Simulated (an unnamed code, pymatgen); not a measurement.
# From a powder pattern to the unit cell

A single-phase powder gives the lines below with neutrons of λ = 2.41 Å. Its formula is CsRuBr3.

Calculated pattern (pymatgen): kinematic powder neutron diffraction, constant wavelength, bound coherent scattering lengths of natural elements, Lorentz factor 1/(sin² θ cos θ), nuclear scattering alone, isotropic B of 1.3 Å² (Cs), 1.26 Å² (Ru) and 1.29 Å² (Br). Listed are all lines between 5° and 80°.

| 2θ (°) | d (Å) | I |
| --- | --- | --- |
| 27.154 | 5.1331 | 25.6 |
| 38.779 | 3.6297 | 11.7 |
| 47.983 | 2.9636 | 57.5 |
| 56.003 | 2.5666 | 100.0 |
| 63.325 | 2.2956 | 21.3 |
| 70.201 | 2.0956 | 8.2 |

Q: What are the crystal system, the lattice parameters and the possible space groups?

Take 1/d² = (2 sin θ/λ)² for each line. The values are whole multiples N of one number, 0.037952 Å⁻², so the metric is cubic with N = h² + k² + l².

| 2θ (°) | 1/d² (Å⁻²) | N | hkl | a = d√N (Å) |
| --- | --- | --- | --- | --- |
| 27.154 | 0.03795 | 1 | 100 | 5.1331 |
| 38.779 | 0.07591 | 2 | 110 | 5.1331 |
| 47.983 | 0.11386 | 3 | 111 | 5.1331 |
| 56.003 | 0.15181 | 4 | 200 | 5.1332 |
| 63.325 | 0.18976 | 5 | 210 | 5.1331 |
| 70.201 | 0.22771 | 6 | 211 | 5.1332 |

Cell: a = 5.1331 Å; volume 135.3 Å³.

In the true structure no condition holds for general hkl: the lattice is primitive. The space group sets no further condition on zones or rows. Absences alone leave P23, Pm-3, P432, P-43m and Pm-3m; intensities must choose among them.

In the model, 1 formula unit of CsRuBr3 fills the cell, 27.1 Å³ a site, density 5.82 g/cm³.

The pattern was computed from this structure, CsRuBr3, Pm-3m (no. 221):

```
site  atom    x    y    z
  1a    Cs    0    0    0
  1b    Ru  1/2  1/2  1/2
  3c    Br  1/2  1/2    0
```

The structure is made up (other elements in a known structure type) and was relaxed with DFT (PBEsol) in that symmetry; it need not be stable.

Wall times of the underlying runs (CsRuBr3), all on 4 threads of Intel Xeon Platinum 8559C (Emerald Rapids), shared host:

| program | run | level | atoms | k-mesh | cutoff | wall time |
| --- | --- | --- | --- | --- | --- | --- |
| pymatgen | neutron powder pattern | – | – | – | – | 1.1 s |
| unnamed code | cell relaxation | PBEsol | 5 | 5×5×5 | 420 eV | 4.7 s |

[Logs are printed without paths, hosts, clocks, repeated set-up lines and the standing remarks that a program may print on its own settings, such as how far it seeks lower states.]

[A formula made up here can match a known compound.]
